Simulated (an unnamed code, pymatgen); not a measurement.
# An unknown phase: cell and symmetry from its lines

Radiation: Cu Kα1 X-rays, λ = 1.54056 Å. One phase. Its formula is Mg3FeS4.

The pattern is calculated, not measured: kinematic powder X-ray diffraction, neutral independent atoms without anomalous dispersion, Lorentz-polarisation factor of an unpolarised beam without monochromator (pymatgen; no thermal factor). Listed are lines of intensity 2 or more between 0° and 85°.

2θ in degrees (relative intensity): 15.914 (14), 22.580 (7.9), 27.746 (100), 36.064 (2.5), 39.643 (4.0), 46.102 (66), 49.076 (2.6), 54.662 (38), 59.885 (2.6), 62.392 (2.0), 67.247 (10), 74.230 (14)

Find the lattice, the cell and the symmetry.

Take 1/d² = (2 sin θ/λ)² for each line. The values are whole multiples N of one number, 0.032299 Å⁻², so the metric is cubic with N = h² + k² + l².

```
2θ (°)  1/d² (Å⁻²)   N       hkl  a = d√N (Å)
15.914     0.03230   1       100       5.5644
22.580     0.06460   2       110       5.5642
27.746     0.09689   3       111       5.5643
36.064     0.16150   5       210       5.5642
39.643     0.19379   6       211       5.5643
46.102     0.25839   8       220       5.5642
49.076     0.29068   9  221, 300       5.5643
54.662     0.35528  11       311       5.5643
59.885     0.41989  13       320       5.5642
62.392     0.45218  14       321       5.5643
67.247     0.51678  16       400       5.5643
74.230     0.61367  19       331       5.5643
```

Cell: a = 5.5643 Å; volume 172.3 Å³.

In the true structure no condition holds for general hkl: the lattice is primitive. The space group sets no further condition on zones or rows. Absences alone leave P23, Pm-3, P432, P-43m and Pm-3m; intensities must choose among them.

In the model, 1 formula unit of Mg3FeS4 fills the cell, 21.5 Å³ a site, density 2.48 g/cm³.

The structure behind the pattern is Mg3FeS4 in P-43m (no. 215):

| site | atom | x | y | z |
| --- | --- | --- | --- | --- |
| 1a | Fe | 0 | 0 | 0 |
| 4e | S | 0.2399 | 0.2399 | 0.2399 |
| 3c | Mg | 0 | 1/2 | 1/2 |

The structure is made up (other elements in a known structure type) and was relaxed with DFT (PBEsol) in that symmetry; it need not be stable.

Wall times of the underlying runs (Mg3FeS4), all on 4 threads of Arm Neoverse V1, shared host:

| program | run | level | atoms | k-mesh | cutoff | wall time |
| --- | --- | --- | --- | --- | --- | --- |
| pymatgen | X-ray powder pattern | – | – | – | – | 1.6 s |
| unnamed code | cell relaxation | PBEsol, spin-polarised | 8 | 5×5×5 | 420 eV | 26 s |

[Logs are printed without paths, hosts, clocks, repeated set-up lines and the standing remarks that a program may print on its own settings, such as how far it seeks lower states.]

[A formula made up here can match a known compound.]
